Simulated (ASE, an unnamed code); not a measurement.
# Random wurtzite alloy of AlN and GaN (72 atoms): a single point, part 2 of 2

Wanted: forces, charges and levels of random wurtzite alloy of AlN and GaN (72 atoms).

unnamed code; Kohn-Sham DFT, PBEsol, PAW (set soft_2), plane waves.

The cell: 27 Ga, 36 N and 9 Al. The host structure and its lattice constant were typed by rule, without a check against the phase diagram. The Brillouin zone is sampled at Γ only, in a cell whose shortest periodic width is 8 Å.

So far: The structure; Plane-wave single point.

## 2. Plane-wave single point (continued)

Valence density in the ac plane at fractional y = 0.000, with atoms of Ga and N and Al within 0.2 Å of it. It is the smooth field of the valence electrons, not physical close to the nuclei.

Ten steps, logarithmic in the rise over the least value, from '_' (0 e/Å³) to '@' (36 e/Å³), each cell a mean:
```
%%++::________________________..--**%%++::______..--**
--::..__________......__________..::::::..________..::
::::..________..::--::..________..::--::..________..::
==--::______..--====--::______..::====--::______..::==
++==::..__....--==++==::..__....--==++==::..__....--==
==--::........::------..........::--==--::........::--
......__....__........__........................__....
______________________________________________________
______________________________________________________
....__........__......__........__......__......____..
++--..........::==++--..........::==++--..........::==
@@**::........==%%@@##::........==%%@@**::........==%%
%%++::______..--**%%++::______..--**%%++..______..--##
--::..________..::::::..________..::::::..________..::
::::..________..::--::..________..::--::..________..::
==--::______..--====--::______..::======::______..--==
++==::..____..--==++==::..____..--==++==::..__....--==
==--....____..::------..........::------::........::--
....__________........____..____........____....__....
______________________________________________________
______________________________________________________
....__......____________........__................__..
++--..........________..........::==++--..........::==
@@**::........__________........--%%@@##::........==%%
```
Columns run along a (9.5 Å), rows up along c (10.3 Å). Atoms in or near the plane, at fractional coordinates: Ga at (0.00, 0.00), N at (0.00, 0.31), Ga at (0.00, 0.50), N at (0.00, 0.81), Al at (0.34, 0.00), N at (0.33, 0.31), Ga at (0.33, 0.50), N at (0.33, 0.81), Ga at (0.67, 0.00), N at (0.67, 0.31), Ga at (0.67, 0.50), N at (0.67, 0.81).

Mean Löwdin charges: Al +1.09, Ga +0.76, N -0.80 e. The charge on N changes by +0.066 e for each Ga neighbour that takes the place of another kind, on average.

## 3. Structure statistics

Bonds and neighbours are counted at the geometry of the runs.

Density 5.43 g/cm³, 11.17 Å³ an atom.

Pair distribution functions g(r), in bins of 0.2 Å:

```csv
r (Å),total,N-N,N-Ga,N-Al,Ga-Ga,Ga-Al,Al-Al
1.80,0.49,0.00,1.12,0.56,0.00,0.00,0.00
2.00,4.25,0.00,8.35,8.95,0.00,0.00,0.00
2.20,0.00,0.00,0.00,0.00,0.00,0.00,0.00
2.40,0.00,0.00,0.00,0.00,0.00,0.00,0.00
2.60,0.00,0.00,0.00,0.00,0.00,0.00,0.00
2.80,0.00,0.00,0.00,0.00,0.00,0.00,0.00
3.00,0.05,0.10,0.00,0.00,0.19,0.00,0.00
3.20,5.72,10.59,0.88,0.87,10.46,10.74,10.22
3.40,0.00,0.00,0.00,0.00,0.00,0.00,0.00
3.60,0.94,0.00,1.93,1.68,0.00,0.00,0.00
3.80,1.97,0.00,3.87,4.11,0.00,0.00,0.00
4.00,0.00,0.00,0.00,0.00,0.00,0.00,0.00
4.20,0.00,0.00,0.00,0.00,0.00,0.00,0.00
4.40,1.78,2.35,1.30,1.24,2.02,2.58,1.58
4.60,0.86,0.31,1.33,1.40,0.60,0.19,0.77
4.80,1.32,0.00,2.57,2.79,0.00,0.00,0.00
5.00,0.41,0.10,0.79,0.57,0.10,0.05,0.00
5.20,0.29,0.58,0.00,0.00,0.56,0.65,0.60
5.40,1.88,3.79,0.00,0.00,3.65,4.09,2.64
5.60,0.78,1.53,0.00,0.00,1.50,1.76,1.03
5.80,1.18,0.00,2.36,2.37,0.00,0.00,0.00
6.00,1.81,2.91,0.73,0.71,2.97,2.71,3.48
6.20,0.11,0.15,0.05,0.10,0.16,0.20,0.20
6.40,1.22,1.19,1.27,1.25,1.24,1.01,1.56
6.60,1.82,0.00,3.63,3.64,0.00,0.00,0.00
6.80,0.29,0.00,0.59,0.57,0.00,0.00,0.00
7.00,1.14,1.56,0.66,0.77,1.62,1.58,1.90
7.20,0.56,0.56,0.61,0.48,0.48,0.62,0.00
```

Bonds by pair of elements; cutoffs follow the first minimum of g(r), held within bounds set by covalent radii, and pairs that aren't listed don't count as bonded:

```csv
pair A-B,cutoff (Å),bonds,mean length (Å),spread (Å),shortest (Å),B about A,A about B
N-Ga,2.38,108,1.94,0.026,1.86,3,4
N-Al,2.38,36,1.94,0.025,1.89,1,4
```

How many atoms have how many bonded neighbours:

```csv
element,mean,4
Al,4,9
Ga,4,27
N,4,36
```

Bond angles (no mean is given where the spread exceeds 20°):

```csv
angle,count,mean (°),spread (°)
N-Ga-N,162,110,1.3
Ga-N-Ga,121,109,1.4
Al-N-Ga,82,110,1.3
N-Al-N,54,110,1.3
Al-N-Al,13,109,0.9
```

Rings of the network by King's shortest-path rule, up to 12 atoms, one path for each pair of neighbours; H, halogens, alkali and alkaline-earth atoms are left out, and the last column divides by all other atoms, bonded or not:

```csv
ring size (atoms),rings,per network atom
6,142,1.97
```

For some of the pairs, g(r) has its first main peak near 3.16 Å (N-N), 1.94 Å (N-Ga), 1.93 Å (N-Al), 3.16 Å (Ga-Ga), 3.17 Å (Ga-Al) and 3.17 Å (Al-Al). With the cutoffs above, all Al atoms have 4, all Ga atoms have 4 and all N atoms have 4 bonded neighbours. The N-Ga-N angle averages 110° with a spread of 1.3°. All rings counted have 6 atoms.

Local excerpt of 18 atoms (numbers count through the whole input) about Ga69, which bears the longest force; x, y, z are measured from there.

```csv
atom,x,y,z,distance (Å),bonds,Löwdin charge (e),Fx,Fy,Fz (eV/Å)
Ga69,0.00,0.00,0.00,0.00,4,0.76,-0.40,1.22,-0.91
N62,1.56,-0.85,0.60,1.88,4,-0.74,-0.26,-1.08,0.18
N38,-1.59,-0.81,0.59,1.88,4,-0.80,-0.99,-0.48,0.03
N70,0.00,1.87,0.56,1.95,4,-0.73,-0.44,0.02,0.61
N68,-0.01,0.04,-1.97,1.97,4,-0.87,-0.27,-1.06,-0.49
Ga63,1.54,-0.87,2.53,3.08,4,0.77,0.31,-0.03,0.43
Ga21,3.10,0.02,0.00,3.10,4,0.76,1.08,0.59,-0.65
Ga61,1.54,-2.70,-0.06,3.11,4,0.77,0.19,0.09,0.34
Ga39,-1.57,-0.83,2.56,3.12,4,0.76,-0.99,-0.47,-0.42
Ga37,-1.59,-2.68,-0.01,3.12,4,0.75,-0.33,-0.07,0.10
Ga71,-0.04,1.88,2.53,3.15,4,0.76,0.49,0.11,-0.08
Al59,1.54,-0.88,-2.60,3.15,4,1.09,0.40,0.33,0.27
N72,-0.05,0.04,3.16,3.16,4,-0.73,0.86,0.62,0.37
Al35,-1.60,-0.89,-2.61,3.19,4,1.08,-0.27,0.81,0.45
Ga67,-0.03,1.86,-2.60,3.20,4,0.76,-0.09,0.09,0.18
Al45,-3.20,0.04,-0.03,3.20,4,1.11,-0.10,0.28,-0.04
Ga5,1.56,2.81,-0.04,3.21,4,0.76,0.01,0.00,0.04
Ga53,-1.62,2.82,0.00,3.26,4,0.76,0.09,-0.40,-0.33
```

The column of bonds counts only the pairs N-Ga within 2.38 Å, N-Al within 2.38 Å; other neighbours, such as metal atoms beside each other in a compound, aren't counted, and periodic images can show an atom twice.

## 4. Summary of results

* free energy per atom: -1659.2208 eV/atom
* density: 5.43 g/cm³
* pressure: 0.262 GPa
* r.m.s. force component: 0.512 eV/Å
* gap (highest filled to lowest empty level): 2.318 eV
* wall time of the 1 DFT run: 6.1 s

**Reading.** The highest filled and lowest empty levels differ by 2.32 eV at Γ alone; the mesh holds the band edges only if they fold onto it, so the gap at this level can be narrower or closed, while semilocal functionals tend to narrow gaps against experiment. With the cutoffs above, all Al atoms have 4, all Ga atoms have 4 and all N atoms have 4 bonded neighbours.

What to keep in mind: The geometry was built by rule, was displaced at random and isn't relaxed at this level: its force components are 0.51 eV/Å r.m.s.

Measured cost of this study's runs, whether or not they are used above (AlGa3N4, 72 atoms), on shared hosts:

| program | run | level | k-mesh | cutoff | hardware | wall time |
| --- | --- | --- | --- | --- | --- | --- |
| ASE | building the cell | – | – | – | 1 thread of Intel Xeon at 2.80GHz (Skylake/Cascade Lake) | 2 s |
| unnamed code | SCF and DOS | PBEsol | 1×1×1 | 420 eV | 8 threads of Arm Neoverse V2 | 6.1 s |

[Logs are printed without paths, hosts, clocks, repeated set-up lines and the standing remarks that a program may print on its own settings, such as how far it seeks lower states.]

[Hosts, paths, dates, database ids (printed as entryN), source tags and the programs' standing remarks are cut or masked in the printed files.]
